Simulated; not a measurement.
# Electron–phonon scattering in NiTe2 (P-3m1), part 3 of 5

The plan: relax NiTe2 (P-3m1), check its phonons, and, if the lattice is stable, compute its Eliashberg function and ρ(T).

DFT PBEsol, scalar-relativistic, plane waves, PAW; PAW set soft_1.

So far. Step 3 (Tight relaxation): The largest force is now 4.5e-5 eV/Å and the largest stress component 0.0015 GPa, small enough for phonons. Step 4 (Phonons by linear response: q 2×2×2, k 6×6×4): Among the solved wavevectors the lowest mode, translations apart, is 34.5 cm⁻¹, so these are real on this k mesh. The relaxed cell has a = 3.836, c = 5.134 Å (conventional setting).

## Step 5: Coupling and resistivity: q 2×2×2, k 6×6×4, scattering 8×8×8

A first run on coarse meshes.

input.yaml

```yaml
crystal:
  lattice:
    - [3.8358833166, 0.0, 0.0]
    - [-1.9179416583, 3.3219723982, 0.0]
    - [0.0, 0.0, 5.133806882]
  atoms:
    - { symbol: Ni, position: [0.0, 0.0, 0.0] }
    - { symbol: Te, position: [0.3333333333, 0.6666666667, 0.2514370087] }
    - { symbol: Te, position: [0.6666666667, 0.3333333333, 0.7485629913] }
kpoints:
  mp_grid: { grid: [6, 6, 4] }
hamiltonian:
  xc: pbesol
  pseudopotentials: { kind: paw, paw: { folder: soft_1 }, xc_functional: pbe }
scf:
  occupations: { method: methfessel_paxton, width: 0.2 }
output:
  eigenvalues: true
phonons:
  method: dfpt
  qmesh: [2, 2, 2]
  temperatures: { t_max: 1000, t_step: 50 }
  qpath:
    path:
      - [[0.0, 0.0, 0.0], [0.5, 0.0, 0.0], [0.33333333, 0.33333333, 0.0], [0.0, 0.0, 0.0], [0.0, 0.0, 0.5], [0.5, 0.0, 0.5], [0.33333333, 0.33333333, 0.5], [0.0, 0.0, 0.5]]
      - [[0.5, 0.0, 0.5], [0.5, 0.0, 0.0]]
      - [[0.33333333, 0.33333333, 0.5], [0.33333333, 0.33333333, 0.0]]
    npoints: 10
  electrical_resistivity:
    mesh: [8, 8, 8]
    temperatures: [20.0, 50.0, 77.0, 100.0, 150.0, 200.0, 300.0, 400.0, 600.0, 800.0]
  superconductivity: { mesh: [8, 8, 8], eliashberg_equations: false }
  electron_occupations: "off"
```

The run is started by

```bash
$ dft run input.yaml --threads 4 --pin off --max-ram 12288MiB --backend cpu --events-out ev --progress --plain --runs-dir out
```

Numbers of over 12 decimals in the logs are rounded to 6 here.

The program printed:

```text
[...]
Crystal: 3 atoms, lattice volume = 65.419 Å³
Basis set: ecut = 420 eV, 1277 PW (Γ), exchange–correlation on 54×54×72 points (8 copies of the dense FFT grid, shifted against one another)
Bands: 30, of which v1, the nominal top of the filled ones, is band 25 counted from 1 (24 counted from 0)
Symmetry: 12 space group operations
k-points: 24 of 144
[...]
SCF iter   1: F=—  HF=-19612.809127 eV  |F-HF|=—  |Δ(HF+E_count)|=         —  Δρ=1.90e-1  dr2=2.49e1  ethr=3.10e-3  ⟨swp⟩=6.9  Hψ=3251  notcnv=0
[...]
SCF iter  16: F=-19608.972804 eV  HF=-19608.972804 eV  |F-HF|=0.00e0  |Δ(HF+E_count)|=    0.00e0  S|Δr|=    0.00e0  Δρ=6.49e-8  dr2=3.05e-12  ethr=1.00e-12  ⟨swp⟩=8.2  Hψ=3492  notcnv=0
SCF 1 converged in 16 iterations: F = -19608.972804 eV  dr2 = 3.05e-12
[...]
SCF iter   3: F=-19608.972804 eV  HF=-19608.972804 eV  |F-HF|=7.28e-12  |Δ(HF+E_count)|=  7.28e-12  S|Δr|=    0.00e0  Δρ=1.72e-7  dr2=8.45e-12  ethr=1.00e-12  ⟨swp⟩=5.2  Hψ=2322  notcnv=0
SCF 2 converged in 3 iterations: F = -19608.972804 eV  dr2 = 8.45e-12
[...]
SCF iter   1: F=—  HF=-19612.809127 eV  |F-HF|=—  |Δ(HF+E_count)|=         —  Δρ=1.90e-1  dr2=2.49e1  ethr=3.10e-3  ⟨swp⟩=6.9  Hψ=3251  notcnv=0
[...]
SCF iter  16: F=-19608.972804 eV  HF=-19608.972804 eV  |F-HF|=7.28e-12  |Δ(HF+E_count)|=    0.00e0  S|Δr|=    0.00e0  Δρ=6.58e-8  dr2=3.16e-12  ethr=1.00e-12  ⟨swp⟩=3.0  Hψ=1494  notcnv=0
SCF 3 converged in 16 iterations: F = -19608.972804 eV  dr2 = 3.16e-12
[...]
SCF converged after 16 iterations
[...]
Free energy (F): -19608.972804 eV
[...]
Internal energy: -19608.975243 eV  (E = F + TS)
E sigma→0 (E₀):  -19608.973414 eV
Entropy (-TS):   0.002440 eV (0.813 meV/atom)
Fermi energy:    12.945782 eV
[...]
--- Band table (eV; the first three rows and the last of 24) ---
  k-point 0: bands = [... 21 lower, 11.1874, 13.1450, 13.1450, 13.7677, 13.7677, 15.4455, 16.2333, 18.3948, ... 1 higher]
  k-point 1: bands = [... 21 lower, 11.1945, 12.7704, 12.7704, 14.0154, 14.2406, 14.2406, 16.6617, 18.6673, ... 1 higher]
  k-point 2: bands = [... 21 lower, 11.1594, 12.2421, 12.5275, 12.5275, 14.6083, 14.6083, 17.4650, 18.1555, ... 1 higher]
  k-point 23: bands = [... 21 lower, 10.3217, 10.8261, 11.1059, 11.1059, 15.2499, 15.2499, 19.9855, 19.9855, ... 1 higher]
[...]
ASR residual: 4.008e-5 → 0.000e0 eV/Å²; symmetrization residual: 1.385e-7 eV/Å²
  ASR residual per site (eV/Å²): 4.01e-5 1.70e-5 1.70e-5
  Γ frequencies (cm⁻¹): 0.00 0.00 0.00 98.35 98.35 157.74 208.12 227.31 227.31
--- Phonons (arbitrary-q DFPT): 4 irreducible q on the 2×2×2 mesh ---
[...]
interpolated dispersion: 93 rows × 9 modes
[...]
--- Electrical resistivity: potentials and phonons of a 2×2×2 supercell ---
  scattering by harmonic phonons alone, with no dipole-dipole term; scattering by other electrons, impurities, surfaces and spin disorder is left out, and so is spin–orbit coupling
  the resistivity is that of a variational response, whose dependence on the energy is improved iteratively
  at the Fermi level of each mesh (of a tensor a third of its trace):
           mesh   spin    states/(eV spin)  plasma energy (eV)         λ      λ_tr    ħω_log (meV)
          8×8×8                     0.8149              5.2440    0.4665    0.4811          10.702
          4×4×4                     0.6390              4.0473    0.3398    0.3706          11.161
  resistivity on the deck's mesh, µΩ·cm:
     T (K)       trace/3  mesh converged            xx            yy            zz    lowest order   relaxation time
     20.00     1.3228e-1              no     1.3574e-1     1.3574e-1     1.2536e-1       2.0707e-1         1.5057e-1
     50.00      1.6734e0              no      1.7419e0      1.7419e0      1.5365e0        1.9802e0          1.7294e0
     77.00      3.6853e0              no      3.8319e0      3.8319e0      3.3922e0        4.0619e0          3.7494e0
    100.00      5.4487e0              no      5.6588e0      5.6588e0      5.0285e0        5.8635e0          5.5121e0
    150.00      9.1892e0              no      9.5328e0      9.5328e0      8.5020e0        9.7098e0          9.2476e0
    200.00      1.2817e1              no      1.3294e1      1.3294e1      1.1863e1        1.3478e1          1.2872e1
    300.00      1.9910e1              no      2.0660e1      2.0660e1      1.8412e1        2.0892e1          1.9957e1
    400.00      2.6860e1              no      2.7887e1      2.7887e1      2.4805e1        2.8175e1          2.6894e1
    600.00      4.0475e1              no      4.2083e1      4.2083e1      3.7259e1        4.2456e1          4.0463e1
    800.00      5.3867e1              no      5.6084e1      5.6084e1      4.9435e1        5.6572e1          5.3789e1
  mean free path at 20 K (of a tensor a third of its trace): 1205 nm by what each carries, 950 by the Fermi surface alone
  Hall coefficient in a weak field at 20 K (a third of the trace): -5.779e-11 m³/C (how far it moves between the two finest meshes is not known); by each state's relaxation time: -5.336e-11 m³/C; by a constant relaxation time: 1.154e-11 m³/C
[...]
the resistivity times a path that all electrons share, by the Fermi surface of the deck's mesh alone (a third of the trace): 1.257e-15 Ω·m²
  not converged in the mesh (λ; λ_tr; the resistivity at 20 K by 35.35 %; the resistivity at 50 K by 40.58 %; the resistivity at 77 K by 43.50 %; the resistivity at 100 K by 46.06 %; the resistivity at 150 K by 51.13 %; the resistivity at 200 K by 55.56 %; the resistivity at 300 K by 60.67 %; the resistivity at 400 K by 63.07 %; the resistivity at 600 K by 62.67 %; the resistivity at 800 K by 62.30 %): between neighb [...]
  vibrations of 8 cells: unjudged by the run; compare a larger repeat
  the changes of the potential over all sites missed a rigid shift's by 0.00 % (the site terms' by 0.01 %)
  between the force constants' wavevectors the phonons are obtained by Fourier interpolation alone: phonons.electron_occupations is off
--- Superconductivity: potentials and phonons of a 2×2×2 supercell ---
  pairing by harmonic phonons, in the closed forms alone; spin fluctuations are left out, and so is spin–orbit coupling
           mesh         λ    ħω_log (meV)  μ* declared at (meV)
          8×8×8    0.4665          10.702               13.667
          4×4×4    0.3398          11.161               14.213
  λ by the species' shares of the modes' patterns: Ni 0.0827, Te 0.3839
  transition temperature on the deck's mesh (K), isotropic and anisotropic, restricted to the Fermi surface (FSR) and over the full bandwidth (FBW), and the last with the density of states resolved in a narrower window:
        μ*   McMillan   Allen–Dynes      iso. FSR      iso. FBW    aniso. FSR    aniso. FBW  narrow window
      0.08      1.557         1.592             -             -             -             -              -
      0.10      1.130         1.153             -             -             -             -              -
      0.12      0.778         0.792             -             -             -             -              -
      0.13      0.630         0.641             -             -             -             -              -
      0.14      0.500         0.509             -             -             -             -              -
      0.16      0.295         0.300             -             -             -             -              -
      0.20      0.069         0.070             -             -             -             -              -
  not judged without the Eliashberg equations: between neighbouring meshes, the two finest first, λ moves by 27.16 %
  vibrations of 8 cells: unjudged by the run; compare a larger repeat
[...]
```

It took 83 s on 4 threads of Intel Xeon Platinum 8488C (Sapphire Rapids), shared host; peak memory 0.93 GiB.

This step gave:

```
resistivity at 300 K                 : 19.91 μΩ cm, mean of the axes
coupling constant λ                  : 0.4665
density of states at the Fermi level : 0.8149 states/eV a spin and cell
log mean phonon energy ħω_log        : 10.7 meV
transport coupling constant λ_tr     : 0.479, 0.479, 0.4853 (xx, yy, zz)
Drude plasma energy                  : 5.141, 5.141, 5.444 eV (xx, yy, zz)
resistivity times mean free path     : 12.9, 12.9, 11.89 × 10⁻¹⁶ Ω m² (xx, yy, zz)
second-moment phonon energy ħω₂      : 13.67 meV
```

Some points of the scattering mesh along the symmetry lines, up to three branches each (those of largest λ), at most 39 rows; the frequencies are those of the scattering step, which can differ from the solved and plainly interpolated ones; single rows converge slowly. Mode couplings:

```tsv
q1	q2	q3	branch	ħω (meV)	λ_q	half width (meV)
0.375	0.25	0	1	10.8	0.136	0.0407
0.375	0.25	0	2	11.24	0.154	0.0499
0.375	0.25	0	4	12.78	0.0769	0.0322
0	0	0.25	1	3.02	0.202	0.00471
0	0	0.25	2	3.02	0.202	0.00471
0	0	0.25	4	12.45	0.0861	0.0342
0.375	0	0.5	1	6.68	0.124	0.0141
0.375	0	0.5	2	7.74	0.107	0.0164
0.375	0	0.5	3	11.05	0.0849	0.0266
0	0	0.5	1	4.28	0.126	0.00591
0	0	0.5	2	4.28	0.126	0.00591
0	0	0.5	3	8.49	0.0279	0.00514
0.5	0	0	1	9.88	0.0839	0.021
0.5	0	0	2	10.32	0.079	0.0215
0.5	0	0	3	11.8	0.0801	0.0286
```

Some states were left unconverged by the eigensolver. By its own test the run is not converged in the mesh. λ = 0.467 and 19.9 μΩ cm at 300 K. The run's own test puts 61 % between its two finest meshes on the component of the resistivity at 300 K that moves most, so it is not converged. By the run's own test λ moves by 27 % between its two finest scattering meshes.

(Continued in part 4 of 5.)

[Logs are printed without paths, hosts, clocks, repeated set-up lines and the standing remarks that a program may print on its own settings, such as how far it seeks lower states.]

[Hosts, paths, dates, database ids (printed as entryN), source tags and the programs' standing remarks are cut or masked in the printed files.]
